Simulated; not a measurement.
# From HSE06 to G0W0: Sb2Ru (Pnnm), part 2 of 3

How far does one-shot GW move the HSE06 gap of Sb2Ru (Pnnm)?

HSE06, then G0W0 on it, plane waves, PAW. Known limits of the many-body steps: finite bands, screening cutoff and k mesh; no spin-orbit coupling in G0W0; no spin polarisation.

So far. Step 2 (The starting point: HSE06): Over mesh and listed points the gap is 0.486 eV, from k = (0.500, 0.500, 0.500) to k = (0.000, 0.000, 0.250). The least direct gap found is 0.944 eV, at k = (0.000, 0.250, 0.250). The program's warnings for this run: metallic iterate; metallic semilocal start.

In doubt: masses and optical values from hybrid runs of this build are listed as unsure, which bears on the screening that GW takes from such a start.

## (3) The quasiparticle correction

G0W0 replaces the xc potential by a self-energy built once from the orbitals of the start. Levels are corrected in the window of bands that the input names, at points of the mesh.

This step: G0W0 on HSE06, plane waves, PAW.

input.yaml

```yaml
crystal:
  lattice:
    - [5.9514, 0.0, 0.0]
    - [0.0, 6.6743, 0.0]
    - [0.0, 0.0, 3.179]
  atoms:
    - { symbol: Sb, position: [0.1812, 0.359, 0.0] }
    - { symbol: Sb, position: [0.8188, 0.641, 0.0] }
    - { symbol: Sb, position: [0.6812, 0.141, 0.5] }
    - { symbol: Sb, position: [0.3188, 0.859, 0.5] }
    - { symbol: Ru, position: [0.0, 0.0, 0.0] }
    - { symbol: Ru, position: [0.5, 0.5, 0.5] }
kpoints:
  mp_grid: { grid: [4, 4, 6] }
hamiltonian:
  xc: hse06
  pseudopotentials: { kind: paw, source: dft }
scf:
  occupations: { method: fixed }
gw:
  n_empty_bands: 750
  ecut_chi: 190.0
  qp_bands: [v2, c2]
  qp_kpoints: band_edges
  screening: { model: contour_deformation }
```

Started as:

```bash
> dft run input.yaml --threads 4 --pin off --max-ram 138240MiB --backend cuda --events-out ev --progress --plain --runs-dir out --devices 1 --max-vram 26GiB
```

Numbers of over 12 decimals in the logs are rounded to 6 here.

The program printed:

```text
GPUs: using 1 of 1 available (devices: 1).
[...]
GPU FFT provider: cuFFT
GPU libraries: cuBLAS 13.8.2, cuFFT 12.4.0, cuSOLVER 12.3.4
Crystal: 6 atoms, lattice volume = 126.274 Å³
Basis set: ecut = 660 eV, 4883 PW (Γ)
Bands: 70, of which v1, the nominal top of the filled ones, is band 58 counted from 1 (57 counted from 0)
Symmetry: 8 space group operations
[...]
k-points: 36 of 96
[...]
GPU buffer pool allocated for 165888 grid points (all kernels)
[...]
SCF iter   1: F=—  HF=-48795.603134 eV  |F-HF|=—  |Δ(HF+E_count)|=         —  Δρ=6.70e-2  dr2=5.22e0  ethr=1.00e-1  ⟨swp⟩=7.2  Hψ=7063  notcnv=0
[...]
SCF iter   9: F=-48794.737808 eV  HF=-48794.737808 eV  |F-HF|=7.39e-9  |Δ(HF+E_count)|=   5.27e-8  Δρ=5.96e-6  dr2=1.99e-8  ethr=5.14e-10  ⟨swp⟩=3.0  Hψ=7313  notcnv=0
SCF 1 converged in 9 iterations: F = -48794.737808 eV  dr2 = 1.99e-8
[...]
GPU FFT provider: cuFFT
GPU libraries: cuBLAS 13.8.2, cuFFT 12.4.0, cuSOLVER 12.3.4
[...]
GPU buffer pool allocated for 165888 grid points (all kernels)
[...]
Frozen-core exchange: fock
[...]
SCF iter   8: F=-48816.064474 eV  HF=-48816.064474 eV  |F-HF|=2.32e-7  |Δ(HF+E_count)|=   3.33e-5  Δρ=3.93e-5  dr2=3.25e-5  ethr=2.88e-8  ⟨swp⟩=4.0  Hψ=6438  notcnv=0
SCF 2 stopped early in 8 iterations: F = -48816.064474 eV  dr2 = 3.25e-5
[...]
hybrid outer 1: dexx = +4.883e-2 eV, tail = 1.32e-4 eV
GPU FFT provider: cuFFT
GPU libraries: cuBLAS 13.8.2, cuFFT 12.4.0, cuSOLVER 12.3.4
GPU buffer pool allocated for 165888 grid points (all kernels)
[...]
Frozen-core exchange: fock
SCF iter   1: F=—  HF=-48816.064317 eV  |F-HF|=—  |Δ(HF+E_count)|=         —  Δρ=1.64e-4  dr2=7.88e-6  ethr=5.70e-7  ⟨swp⟩=3.2  Hψ=5930  notcnv=0
[...]
SCF iter   4: F=-48816.064326 eV  HF=-48816.064326 eV  |F-HF|=1.00e-8  |Δ(HF+E_count)|=   5.60e-7  Δρ=9.61e-6  dr2=3.13e-8  ethr=5.32e-11  ⟨swp⟩=5.6  Hψ=7463  notcnv=0  defer=22
SCF 3 converged in 4 iterations: F = -48816.064326 eV  dr2 = 3.13e-8
[...]
NSCF: frozen V_eff on 36 k-points
Exchange-term sweep: 0 of 36 (spin, k) points
Exchange-term sweep: 2 of 36 (spin, k) points
Exchange-term sweep: 4 of 36 (spin, k) points
Exchange-term sweep: 6 of 36 (spin, k) points
Exchange-term sweep: 8 of 36 (spin, k) points
Exchange-term sweep: 9 of 36 (spin, k) points
Exchange-term sweep: 11 of 36 (spin, k) points
Exchange-term sweep: 13 of 36 (spin, k) points
Exchange-term sweep: 15 of 36 (spin, k) points
Exchange-term sweep: 17 of 36 (spin, k) points
Exchange-term sweep: 18 of 36 (spin, k) points
Exchange-term sweep: 20 of 36 (spin, k) points
Exchange-term sweep: 22 of 36 (spin, k) points
Exchange-term sweep: 24 of 36 (spin, k) points
Exchange-term sweep: 26 of 36 (spin, k) points
Exchange-term sweep: 27 of 36 (spin, k) points
Exchange-term sweep: 29 of 36 (spin, k) points
Exchange-term sweep: 31 of 36 (spin, k) points
Exchange-term sweep: 33 of 36 (spin, k) points
Exchange-term sweep: 35 of 36 (spin, k) points
Exchange-term sweep: 36 of 36 (spin, k) points
G₀W₀ screening: q 1/36
[... further progress lines ...]
[...]
Free energy (F): -48816.064327 eV
Frozen-core exchange: fock
[...]
Internal energy: -48816.064327 eV  (E = F + TS)
E sigma→0 (E₀):  -48816.064327 eV
Fermi energy:    15.935983 eV
[...]
--- Band table (eV; the first three rows and the last of 36) ---
  k-point 0: bands = [... 54 lower, 14.4568, 14.6780, 14.7102, 14.9686, 18.2625, 18.9743, 20.1247, 20.6529, ... 1 higher]
  k-point 1: bands = [... 54 lower, 14.3533, 14.4880, 14.5156, 14.8878, 16.9400, 18.3159, 18.7755, 19.7746, ... 1 higher]
  k-point 2: bands = [... 54 lower, 14.1256, 14.6276, 14.7032, 14.8856, 16.5672, 17.1029, 18.2283, 18.4983, ... 1 higher]
  k-point 35: bands = [... 54 lower, 13.8462, 13.8462, 15.9360, 15.9360, 17.2741, 17.2741, 18.9762, 18.9762, ... 1 higher]
  guard bands above this table: 7 of the run's 70 bands. The solve was not asked for them (output.publish_guard_bands: true or output.eigenvalues: true publishes all)
--- G₀W₀: contour deformation, 8 samples at zero and on the imaginary axis and 1 off it, 96 q-points, 750 empty bands' worth ---
  eigenvalues of the whole cell's RPA ε∞ on this k-mesh (on a slab, of 1 + 4πα/V) = 13.4901, 16.4397, 18.6368; static W/v taken at q = 0 is 0.063730
  gw.qp_kpoints: band_edges: 36 of 36 stored k-points solved, in 2 passes; an edge of the gap read off the rows below is read off those points alone
    ik  band        ε_KS         Σx   Σc(E_QP)       V_xc       Z   E_QP_lin       E_QP  E_QP is
     0    57     14.7102   -27.3891     3.4723   -24.6240  0.7210    15.4078    15.4175  root
     0    58     14.9686   -25.0053     2.3009   -23.1859  0.7410    15.4469    15.4501  root
     0    59     18.2625   -18.7395    -3.5782   -22.4695  0.7627    18.4146    18.4142  root
     0    60     18.9743    -9.7937    -4.0942   -13.6018  0.7936    18.6892    18.6883  root
     1    57     14.5156   -23.4160     2.7947   -21.0858  0.7395    14.9763    14.9800  root
     1    58     14.8878   -24.7936     2.2909   -22.9703  0.7420    15.3521    15.3554  root
     1    59     16.9400   -13.3088    -3.5196   -16.7416  0.7810    16.8532    16.8531  root
     1    60     18.3159   -17.8911    -3.5863   -21.5923  0.7655    18.4309    18.4307  root
     2    57     14.7032   -15.2501     0.8372   -14.2579  0.7983    14.5480    14.5483  root
     2    58     14.8856   -24.3725     2.2695   -22.5495  0.7436    15.3291    15.3322  root
     2    59     16.5672   -17.8620    -3.5249   -21.5081  0.7474    16.6885    16.6883  root
     2    60     17.1029   -14.6244    -3.5692   -18.1575  0.7725    17.0667    17.0667  root
     3    57     14.9419   -21.2879     1.9130   -19.6322  0.7621    15.1982    15.1992  root
     3    58     14.9419   -21.2879     1.9130   -19.6322  0.7621    15.1982    15.1992  root
     3    59     17.1444   -17.7774    -3.7783   -21.6356  0.7456    17.2244    17.2243  root
     3    60     17.1444   -17.7774    -3.7783   -21.6356  0.7456    17.2244    17.2243  root
     4    57     14.9504   -24.1529     2.2962   -22.2980  0.7449    15.3889    15.3917  root
     4    58     15.0150   -17.3270     1.1735   -16.1110  0.7849    14.9725    14.9725  root
     4    59     18.4043   -17.1831    -3.6774   -20.9382  0.7695    18.4821    18.4820  root
     4    60     18.9689   -11.9301    -3.9043   -15.6571  0.7915    18.7919    18.7915  root
     5    57     15.0838   -24.1967     2.4179   -22.2288  0.7461    15.5308    15.5338  root
     5    58     15.5435   -16.8913     0.8328   -15.9651  0.7949    15.4500    15.4501  root
     5    59     17.2243   -13.6018    -3.5171   -17.0442  0.7797    17.1496    17.1495  root
     5    60     18.4479   -12.0523    -3.8080   -15.6910  0.7860    18.2789    18.2786  root
     6    57     15.0728   -22.6156     2.1450   -20.8117  0.7551    15.4122    15.4138  root
     6    58     15.2977   -15.7242     0.5842   -14.9577  0.8002    15.1150    15.1153  root
     6    59     16.6628   -17.8656    -3.5293   -21.5132  0.7480    16.7812    16.7810  root
     6    60     17.0103   -15.8778    -3.3775   -19.3019  0.7656    17.0570    17.0569  root
     7    57     14.7330   -20.5805     1.6835   -19.0861  0.7626    14.9215    14.9220  root
     7    58     14.7330   -20.5805     1.6835   -19.0861  0.7626    14.9215    14.9220  root
     7    59     17.1251   -18.0361    -3.7470   -21.8892  0.7436    17.2314    17.2312  root
     7    60     17.1251   -18.0361    -3.7470   -21.8892  0.7436    17.2314    17.2312  root
     8    57     15.1254   -20.8238     1.8191   -19.2262  0.7663    15.3463    15.3469  root
     8    58     15.1254   -20.8238     1.8191   -19.2262  0.7663    15.3463    15.3469  root
     8    59     18.9159   -12.5513    -3.8563   -16.2792  0.7885    18.7877    18.7875  root
     8    60     18.9159   -12.5513    -3.8563   -16.2792  0.7885    18.7877    18.7875  root
     9    57     15.4273   -20.9353     1.6811   -19.4610  0.7694    15.6335    15.6341  root
     9    58     15.4273   -20.9353     1.6811   -19.4610  0.7694    15.6335    15.6341  root
     9    59     17.8717   -13.5319    -3.5860   -17.0341  0.7789    17.7880    17.7879  root
     9    60     17.8717   -13.5319    -3.5860   -17.0341  0.7789    17.7880    17.7879  root
[...]
33    57     15.6700   -16.5189     0.7642   -15.6389  0.8005    15.5540    15.5541  root
    33    58     15.6700   -16.5189     0.7642   -15.6389  0.8005    15.5540    15.5541  root
    33    59     17.8005   -16.6378    -3.5274   -20.2178  0.7764    17.8531    17.8531  root
    33    60     17.8005   -16.6378    -3.5274   -20.2178  0.7764    17.8531    17.8531  root
    34    57     15.3358   -17.9989     1.1675   -16.8317  0.7836    15.3362    15.3362  root
    34    58     15.3358   -17.9989     1.1675   -16.8317  0.7836    15.3362    15.3362  root
    34    59     17.0029   -17.0311    -3.7999   -20.8639  0.7572    17.0358    17.0358  root
    34    60     17.0029   -17.0311    -3.7999   -20.8639  0.7572    17.0358    17.0358  root
    35    57     15.9360   -16.3632     0.6425   -15.5659  0.7982    15.7811    15.7813  root
    35    58     15.9360   -16.3632     0.6425   -15.5659  0.7982    15.7811    15.7813  root
    35    59     17.2741   -18.5103    -4.0910   -22.6755  0.7373    17.3484    17.3483  root
    35    60     17.2741   -18.5103    -4.0910   -22.6755  0.7373    17.3484    17.3483  root
```

Wall time 9.8 min (1 × NVIDIA H100 80GB HBM3 (shared by 3 runs) with 4 threads of AMD EPYC 7R13 (Zen 3), shared host); peak memory 8.3 GiB; 16 min of CPU time.

This step gave:

| Property | Result |
| --- | --- |
| bands summed | 808 |
| RPA ε∞ on this mesh (eigenvalues) | 13.49, 16.44, 18.64 |
| plane waves in the screening matrix | 769 |
| q-points in the mesh | 96 |
| G0W0 gap over the corrected points | 0.9070 eV |
| k of the valence top | -0.5, -0.5, -0.5 |
| k of the conduction bottom | 0, 0, 0.3333 |
| starting gap on the mesh | 0.6312 eV |
| Z at the valence top | 0.7982 |
| Z at the conduction bottom | 0.7474 |
| least direct G0W0 gap over the corrected points | 1.356 eV |

Over all 36 irreducible mesh points the G0W0 gap is 0.907 eV, from k = (-0.500, -0.500, -0.500) to k = (0.000, 0.000, 0.333). The HSE06 gap of this run on the mesh is 0.631 eV. The two states that bound the G0W0 gap lie that far apart at the start, so the correction of the gap is 0.907 − 0.631 = +0.276 eV. The start of this run differs from the step before in mesh (4×2×4 and 4×4×6), files (soft_1 PAW and hard PAW) and plane-wave cutoff (420 eV and 660 eV). The program's warnings for this run: metallic iterate.

Labels follow the order of the start: v1 is the top filled band, c1 the lowest empty one; levels that stay degenerate share a row, the window can cut a multiplet, doubted levels are not marked in this list, bands outside the window were not corrected, and the list may be a part of the corrected levels. The levels before and after the correction (eV, zero at the valence-band top of each column):

|  | conduction bottom | valence top |
| --- | --- | --- |
| HSE06 | 0.63 | 0.00 |
| G0W0 | 0.91 | 0.00 |

```
                        level  occupation  energy (eV)
HSE06          (0 0 0.333) v2           2       -1.233
HSE06          (0 0 0.333) v1           2       -1.050
HSE06          (0 0 0.333) c1           0        0.631
HSE06          (0 0 0.333) c2           0        1.167
HSE06  (-0.5 -0.5 -0.5) v2-v1           2        0.000
HSE06  (-0.5 -0.5 -0.5) c1-c2           0        1.338
 G0W0          (0 0 0.333) v2           2       -1.233
 G0W0          (0 0 0.333) v1           2       -0.449
 G0W0          (0 0 0.333) c1           0        0.907
 G0W0          (0 0 0.333) c2           0        1.285
 G0W0  (-0.5 -0.5 -0.5) v2-v1           2        0.000
 G0W0  (-0.5 -0.5 -0.5) c1-c2           0        1.567
```

The parts of the quasiparticle energy for the two states that bound the G0W0 gap, in eV on the run's own scale (QP = start + Σx + Σc − Vxc, with Σc at the quasiparticle energy):

| edge | k | band | start | Σx | Σc | Vxc | Z | QP |
| --- | --- | --- | --- | --- | --- | --- | --- | --- |
| valence top | (-0.500, -0.500, -0.500) | 57 | 15.936 | −16.363 | 0.642 | −15.566 | 0.798 | 15.781 |
| conduction bottom | (0.000, 0.000, 0.333) | 59 | 16.567 | −17.862 | −3.525 | −21.508 | 0.747 | 16.688 |

For a hybrid start, Vxc holds its share of exact exchange.

[end of part 2 of 3]

[Paths, hosts, dates, memory and timing lines, banners, echoed tables and standing remarks are left out of the program output.]

[Logs are printed without paths, hosts, clocks, repeated set-up lines and the standing remarks that a program may print on its own settings, such as how far it seeks lower states.]

[Runs of the session that timed out or met a known fault of the program may be left out.]

[Cells called generated may have been cut or substituted from an entry of the Crystallography Open Database or the Materials Project.]

[Hosts, paths, dates, database ids (printed as entryN), source tags and the programs' standing remarks are cut or masked in the printed files.]

[Where an RPA ε∞ is given, it is that of the G0W0 mesh and is not shown converged in it. Names of k-points follow the symmetry that the program found, which can be lower than the space group named. Band edges on a path are those of the sampled points; other points can move an edge, and change direct to indirect where valleys lie close.]

[Hybrid gaps are those of their k-mesh and are not shown converged in it.]
